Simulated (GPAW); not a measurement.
# Collinear magnetic orders of 1 ML Cr on Au(111), fcc site, 3 substrate layers with GPAW

Wanted: the moments of 1 ML Cr on Au(111), fcc site, 3 substrate layers and the energy of each order that was tried.

Method: PBE; plane waves with GPAW's PAW setups, scalar-relativistic, in GPAW 26.7.0.

**1. The starting structure**

The cell holds 4 atoms: 3 Au and 1 Cr. Cell: a = 2.878 Å, b = 2.878 Å, c = 20.852 Å, α = 90.0°, β = 90.0°, γ = 120.0°. pseudomorphic film on the substrate's lattice, hard-sphere layer spacings, unrelaxed, 14 A of vacuum. Vacuum lies along c.

**2. Order 1, typed as ferro +**

The parallel start comes first: it fits the smallest cell, keeps the most symmetry and shows whether parallel moments form.

The input, order1.py:

```python
import json
import numpy as np
from ase import Atoms
from ase.parallel import paropen, parprint
from gpaw import GPAW

atoms = Atoms(['Au', 'Au', 'Au', 'Cr'],
    cell=[[2.877925, 0.0, 0.0],
         [-1.438962, 2.492356, 0.0],
         [0.0, 0.0, 20.851825]],
    scaled_positions=[[0.0, 0.0, 0.335702],
         [0.666667, 0.333333, 0.448393],
         [0.333333, 0.666667, 0.561084],
         [0.0, 0.0, 0.664298]],
    pbc=True,
    magmoms=[0.0, 0.0, 0.0, 2.5])
atoms.calc = GPAW(mode={'name': 'pw', 'ecut': 500},
    xc='PBE',
    kpts={'size': (14, 14, 1), 'gamma': True},
    occupations={'name': 'fermi-dirac', 'width': 0.05},
    convergence={'density': 1e-05, 'energy': 1e-05},
    maxiter=250,
    symmetry={'tolerance': 1e-4},
    txt='order1.txt')
e = atoms.get_potential_energy(force_consistent=True)
res = {'free_energy': e, 'energy_sigma0': atoms.get_potential_energy(), 'fermi_energy': atoms.calc.get_fermi_level()}
res['moments'] = atoms.get_magnetic_moments().tolist()
res['total'] = atoms.get_magnetic_moment()
parprint('site moments (muB):', np.round(res['moments'], 3))
parprint(f"total moment: {res['total']:.3f} muB")
parprint(f'free energy: {e:.6f} eV')
atoms.calc.write('order1.gpw')
with paropen('results.json', 'w') as f:
    json.dump(res, f)
```

Run with:

```
$ OMP_NUM_THREADS=1 mpirun -n 4 gpaw python order1.py > order1.log
```

Numbers of over 12 decimals in the logs are rounded to 6 here.

Output:

```text
site moments (muB): [-0.018 -0.018  0.076  3.222]
total moment: 3.923 muB
free energy: -16.728959 eV

--- order1.txt ---
Input parameters:
  mode=PW(ecut=500),
  convergence={'density': 1e-05, 'energy': 1e-05},
  kpts=MonkhorstPack(size=(14, 14, 1), gamma=True),
  maxiter=250,
  occupations=Occupations(name='fermi-dirac', width=0.05),
  symmetry=Symmetry(tolerance=0.0001),
  xc=XC(name='PBE')

Diagonalizing LCAO Hamiltonian
Converting LCAO to pw mode

       Cr

        Au

           Au

       Au

Atoms  # Å, Bohr magnetons
|   | symbol |         x |        y |         z |    initial magnetic moments |
|---|--------|-----------|----------|-----------|-----------------------------|
| 0 |     Au |  0.000000 | 0.000000 |  6.999999 | ( 0.0000,  0.0000,  0.0000) |
| 1 |     Au |  1.438964 | 0.830785 |  9.349812 | ( 0.0000,  0.0000,  0.0000) |
| 2 |     Au | -0.000001 | 1.661571 | 11.699625 | ( 0.0000,  0.0000,  0.0000) |
| 3 |     Cr |  0.000000 | 0.000000 | 13.851826 | ( 0.0000,  0.0000,  2.5000) |

Unit cell  # Å
| periodic |         x |        y |         z |   lengths |     angles |
|----------|-----------|----------|-----------|-----------|------------|
|      yes |  2.877925 | 0.000000 |  0.000000 |  2.877925 |  90.000000 |
|      yes | -1.438962 | 2.492356 |  0.000000 |  2.877925 |  90.000000 |
|      yes |  0.000000 | 0.000000 | 20.851825 | 20.851825 | 119.999993 |

Number of symmetries: 6

BZ-sampling:
  Number of BZ points: 196
  Number of IBZ points: 24

  Monkhorst-Pack size: [14, 14, 1]
  Monkhorst-Pack shift: [0.035714, 0.035714, 0.0]

K-points  # in reciprocal-cell coordinates
|     |                                coordinates |     weight |
|-----|--------------------------------------------|------------|
|   0 | (  0.00000000,   0.00000000,   0.00000000) | 0.00510204 |
|   1 | (  0.07142857,   0.00000000,   0.00000000) | 0.03061224 |
|   2 | (  0.14285714,  -0.07142857,   0.00000000) | 0.03061224 |
|   3 | (  0.14285714,   0.00000000,   0.00000000) | 0.03061224 |
|   4 | (  0.21428571,  -0.07142857,   0.00000000) | 0.06122449 |
|   5 | (  0.21428571,   0.00000000,   0.00000000) | 0.03061224 |
|   6 | (  0.28571429,  -0.14285714,   0.00000000) | 0.03061224 |
|   7 | (  0.28571429,  -0.07142857,   0.00000000) | 0.06122449 |
|   8 | (  0.28571429,   0.00000000,   0.00000000) | 0.03061224 |
|   9 | (  0.35714286,  -0.14285714,   0.00000000) | 0.06122449 |
| ... |                                            |            |
|  23 | (  0.50000000,   0.50000000,   0.00000000) | 0.01530612 |

Plane wave coefficients: 3824
Cutoff: 500.0 eV

Spin-components: 2 (collinear spins)
Bands:           29
Projectors:      24
Spin-degeneracy: 1
Datatype:        complex128

Parallelization:
  kpt:    4
  domain: 1
  band:   1

Density:
  Valence electrons: 39.0
  Components: 2
  Grid points: [ 15  15 108]
  Charge: 0.0  # |e|

Potential:
  Grid points: [ 15  15 108]

species:
  Au:
    name:    Gold
    Z:       79.0
    valence: 11
    core:    68
    charge:  0.0  # [|e|]
    compensation charges:
      type: gauss
      rc: 0.42  # [Å]
      lmax: 2
    cutoffs:
      filter: 2.33  # [Å]
      core: 2.81  # [Å]
    projectors
    | kind |    occ | energy [eV] | rcut [Å] |
    |------|--------|-------------|----------|
    |   6s |  1.000 |      -5.728 |    1.323 |
    |   6p |  0.000 |      -0.775 |    1.323 |
    |   5d | 10.000 |      -6.891 |    1.323 |
    |    s |        |      21.484 |    1.323 |
    |    p |        |      26.436 |    1.323 |
    |    d |        |      20.321 |    1.323 |

    Using partial waves for Au as LCAO basis

  Cr:
    name:    Chromium
    Z:       24.0
    valence: 6
    core:    18
    charge:  0.0  # [|e|]
    compensation charges:
      type: gauss
      rc: 0.35  # [Å]
      lmax: 2
    cutoffs:
      filter: 2.14  # [Å]
      core: 3.04  # [Å]
    projectors
    | kind |    occ | energy [eV] | rcut [Å] |
    |------|--------|-------------|----------|
    |   4s |  1.000 |      -4.007 |    1.164 |
    |   4p |  0.000 |      -0.989 |    1.217 |
    |   3d |  5.000 |      -2.913 |    1.111 |
    |    s |        |      23.205 |    1.164 |
    |    p |        |      26.223 |    1.217 |
    |    d |        |      24.299 |    1.111 |

    Using partial waves for Cr as LCAO basis

Reference energy: -1578377.190778  # eV

eigensolver:
  PPCG
  Converge bands: occupied
  niter=2

density mixing:
  MSR1-Mixer
  Pratt-step length: 0.05
  Maximum mixing coefficient: 0.75
  Old densities: 10
  SVD Regularization: 0.005
  Good broyden scale: 1.0
  Trust region scale: 1.0
  Backstep threshold: 4.0
  History deletion threshold: 6.0
  Fourier metric: weight=20.0, sigma=0.015

occupation numbers:
  Fermi-Dirac:
    width: 0.0500  # eV

poisson solver:
  ecut: 4000.0  # eV

xc functional:
  name: PBE with 2 nearest neighbor stencil

convergence criteria:
- Maximum integral of absolute [dens]ity change: 1e-05 electrons / valence electron
- Maximum [total energy] change in last 3 cyles: 1e-05 eV / valence electron
- Maximum integral of absolute [eigenst]ate change: 4e-08 eV^2 / valence electron
maximum number of iterations: 250

SCF iterations
|iter     |      energy | eigst |  dens |  magmom |
|---------|-------------|-------|-------|---------|
|iter:   1|       0s |  -38.596615 | +0.03 |       |  +2.4830|
|iter:   2|       2s |  -90.745172 | +0.79 | -0.40 |  +2.3719|
|iter:   3|       4s |  -22.680115 | -0.05 | -0.35 |  +2.3522|
|iter:   4|       6s |  -17.382987 | -0.35 | -0.79 |  +2.3558|
|iter:   5|       8s |  -18.193705 | -1.45 | -0.94 |  +2.3915|
|iter:   6|      10s |  -16.689759 | -1.47 | -0.84 |  +2.4252|
|iter:   7|      12s |  -16.856965 | -1.95 | -1.23 |  +2.4813|
|iter:   8|      15s |  -16.625711 | -2.03 | -1.28 |  +2.5698|
|iter:   9|      17s |  -16.530166 | -1.93 | -1.43 |  +2.6731|
|iter:  10|      19s |  -16.656727 | -2.45 | -1.56 |  +2.8167|
|iter:  11|      21s |  -16.663298 | -2.63 | -1.48 |  +3.0087|
|iter:  12|      23s |  -16.706731 | -2.29 | -1.61 |  +3.2939|
|iter:  13|      25s |  -16.707469 | -2.59 | -1.80 |  +3.5277|
|iter:  14|      27s |  -16.721112 | -2.89 | -1.93 |  +3.7128|
|iter:  15|      29s |  -16.715314 | -3.24 | -2.08 |  +3.7932|
|iter:  16|      32s |  -16.717232 | -3.98 | -2.44 |  +3.8597|
|iter:  17|      34s |  -16.718068 | -4.54 | -2.85 |  +3.9018|
|iter:  18|      36s |  -16.718160 | -5.17 | -3.27 |  +3.9062|
|iter:  19|      38s |  -16.718214c| -5.44 | -3.41 |  +3.9187|
|iter:  20|      40s |  -16.718167c| -6.08 | -3.78 |  +3.9204|
|iter:  21|      42s |  -16.718171c| -6.49 | -3.87 |  +3.9226|
|iter:  22|      44s |  -16.718179c| -7.07 | -4.36 |  +3.9218|
|iter:  23|      47s |  -16.718168c| -7.25 | -4.18 |  +3.9228|
|iter:  24|      48s |  -16.718167c| -7.50c| -4.76 |  +3.9230|
|iter:  25|      49s |  -16.718167c| -7.89c| -5.18c|  +3.9229|

Converged in 25 steps
Energy contributions relative to reference atoms: (reference = -1578377.190778)

Energy contributions:
  Kinetic:         -20.281820
  Coulomb:          13.775208
  Zero:              0.532845
  External:          0.000000
  Xc:              -10.733608
  Entropy:          -0.021584
  Spinorbit:         0.000000
  ----------------------------
  Free energy:     -16.728959
  Extrapolated:    -16.718167

dipole moment: (-8.364435, -14.507205, 0.064961)  # |e|*Ang

Total magnetic moment: (0.000000, 0.000000, 3.922906)

Local magnetic moments
|        x |        y |         z |
|----------|----------|-----------|
| 0.000000 | 0.000000 | -0.017541 |  # Au   0
| 0.000000 | 0.000000 | -0.018065 |  # Au   1
| 0.000000 | 0.000000 |  0.075589 |  # Au   2
| 0.000000 | 0.000000 |  3.221951 |  # Cr   3

Fermi level: 1.714
Eigenvalues  # (at kpt = [0.000, 0.000, 0.000])
| band index |      eig [eV] | occ [0-1] |      eig [eV] | occ [0-1] |
|------------|---------------|-----------|---------------|-----------|
|          0 |        -7.794 |     1.000 |        -7.754 |     1.000 |
|        ... |               |           |               |           |
|         14 |        -1.248 |     1.000 |        -1.226 |     1.000 |
|         15 |        -1.248 |     1.000 |        -1.226 |     1.000 |
|         16 |        -0.496 |     1.000 |        -0.492 |     1.000 |
|         17 |        -0.496 |     1.000 |        -0.492 |     1.000 |
|         18 |        -0.342 |     1.000 |         0.534 |     1.000 |
|         19 |         0.527 |     1.000 |         1.969 |     0.006 |
|         20 |         0.527 |     1.000 |         2.820 |     0.000 |
|         21 |         0.560 |     1.000 |         3.396 |     0.000 |
|         22 |         1.547 |     0.966 |         3.396 |     0.000 |
|         23 |         1.547 |     0.966 |         4.873 |     0.000 |
|         24 |         1.622 |     0.864 |         4.874 |     0.000 |
|         25 |         5.810 |     0.000 |         6.162 |     0.000 |
|         26 |         6.260 |     0.000 |         6.381 |     0.000 |
|         27 |         7.708 |     0.000 |         7.884 |     0.000 |
|         28 |         8.017 |     0.000 |         8.367 |     0.000 |

No gap
No difference between direct/indirect transitions
```

The job ended after 55 s (4 MPI ranks of Arm Neoverse V1, shared host; peak memory 0.94 GiB; 3.7 min of CPU time).

Spin moment in the augmentation sphere by atom:

```tsv
atom	spin moment in the augmentation sphere (μB)
Au1	-0.02
Au2	-0.02
Au3	0.08
Cr4	3.22
```

Numbers from this step:

```yaml
magnetization: 3.923 μB
final_state: ferromagnetic
```

After 25 cycles the largest moment stands at 3.22 μB.

(Continued in part 2 of 2.)

[Logs and program files are shortened in this print: banners, set-up blocks, solver, clock and traceback lines can be left out without a mark of their own.]

[Logs are printed without paths, hosts, clocks, repeated set-up lines and the standing remarks that a program may print on its own settings, such as how far it seeks lower states.]

[Hosts, paths, dates, database ids (printed as entryN), source tags and the programs' standing remarks are cut or masked in the printed files.]

[Where a cell is said to come from a database of computed structures, the database is the Materials Project.]
